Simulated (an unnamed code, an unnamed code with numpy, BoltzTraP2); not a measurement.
## NaLiCl2 (invented, alpha-NaFeO2 type): electron mobility, acoustic against temperature, fitted and tested on a withheld row

System: NaLiCl2 (invented, alpha-NaFeO2 type), 1 Li, 1 Na and 2 Cl in the cell, space group R-3m. Cell as run: a = 6.586, b = 6.586, c = 6.586 Å, angles 33.2, 33.2, 33.2°, 4 atoms. From the study “NaLiCl2 (invented, alpha-NaFeO2 type): polar coupling, polarons and model mobilities”.

Method: DFT PBEsol, scalar-relativistic, plane waves, PAW (unnamed code). Settings shared by all rows: cutoff 420 eV. The relaxation-time mobilities include in-scattering, computed again from the inputs after a first pass without it. The continuum model cannot tell whether a carrier traps itself on a few atoms, as holes do in many halides and oxides. Two models stand side by side: the polaron model dresses the carrier and counts polar modes alone, while the relaxation-time model keeps the bare mass and adds acoustic and impurity scattering, so their mobilities need not agree. Hellwarth's formula also reads low where kT is well under the phonon energy, by about 3kT/2ħω. These are closed-form models on parabolic, isotropic bands, good for trends.

Models at n = N_ionised = 1e16 cm^-3; no intervalley or optical deformation scattering.

Computed values, one withheld:

```
temperature (K)  electron mobility, acoustic (cm²/Vs)
            100                                 14400
            150                                  7830
            200                                  5090
            300                                     ?
            400                                  1800
            500                                  1290
            700                                   777
```

**Question.** Fit the rows given and predict the electron mobility, acoustic at temperature = 300 K.

**Law.** Phonon-limited mobilities often follow a power of the temperature over a limited range, a straight line of ln μ against ln T. Only rows from 200 K up are used. In symbols, ln μ = c0 + c1 ln T, with electron mobility, acoustic in cm²/Vs.

**Fit.** Least squares on 4 rows: the means are 6.01388 for ln T and 7.46208 for ln μ; the sums about the means are Sxx = 0.841449 and Sxy = -1.26202. So c1 = Sxy/Sxx = -1.4998 and c0 = 7.46208 − c1 × 6.01388 = 16.482.

```
temperature (K)    ln T    ln μ  computed     fit  computed − fit
            200  5.2983  8.5350      5090  5092.9            -2.9
            400  5.9915  7.4955      1800  1800.7            -0.7
            500  6.2146  7.1624      1290  1288.6             1.4
            700  6.5511  6.6554       777   777.9            -0.9
```

The exponent is c1 = -1.5, so μ goes as T^-1.5 over this range. This recovers the T^(−3/2) law that the deformation-potential formula has built in.

**Prediction.** At temperature = 300 K, ln T = 5.7038, the fit gives ln μ = 7.9274, so the law predicts 2772.3 cm²/Vs. The computed value is 2770 cm²/Vs, 2.3 below the prediction (0.1 % of it). The row lies between fitted rows, so this is an interpolation.

Wall times in the study that this comes from, which may hold more runs than are used here (PBEsol, NaLiCl2, 4 atoms), all on 2 threads of Arm Neoverse V2, shared host:

| program | run | k-mesh | cutoff | dense mesh | runs | wall time |
| --- | --- | --- | --- | --- | --- | --- |
| unnamed code | SCF | 6×6×6 | 420 eV | – | 1 | 1.1 s |
| unnamed code | cell relaxation | 9×9×9 | 420 eV | – | 2 | 5.4 to 16 s each |
| unnamed code | SCF, dense-mesh levels and bands, from a saved state | 9×9×9 | 420 eV | 18×18×18 | 1 | 14 s |
| unnamed code | SCF and states at listed k-points, from a saved state | 9×9×9 | 420 eV | – | 3 | 3.1 to 6.1 s each |
| BoltzTraP2 | BoltzTraP2 interpolation and integration | – | – | 18×18×18 | 1 | 7.1 s |
| unnamed code | relaxation of atoms and states at listed k-points | 6×6×6 | 420 eV | – | 6 | 2.7 to 7.3 s each |
| unnamed code | relaxation of atoms | 6×6×6 | 420 eV | – | 1 | 1.6 s |
| unnamed code | DFPT phonons | 9×9×9 | 420 eV | – | 1 | 2.8 min |

[Launcher and loader lines and one remark on files are left out of these logs.]

[Logs are printed without paths, hosts, clocks, repeated set-up lines and the standing remarks that a program may print on its own settings, such as how far it seeks lower states.]

[Hosts, paths, dates, database ids (printed as entryN), source tags and the programs' standing remarks are cut or masked in the printed files.]
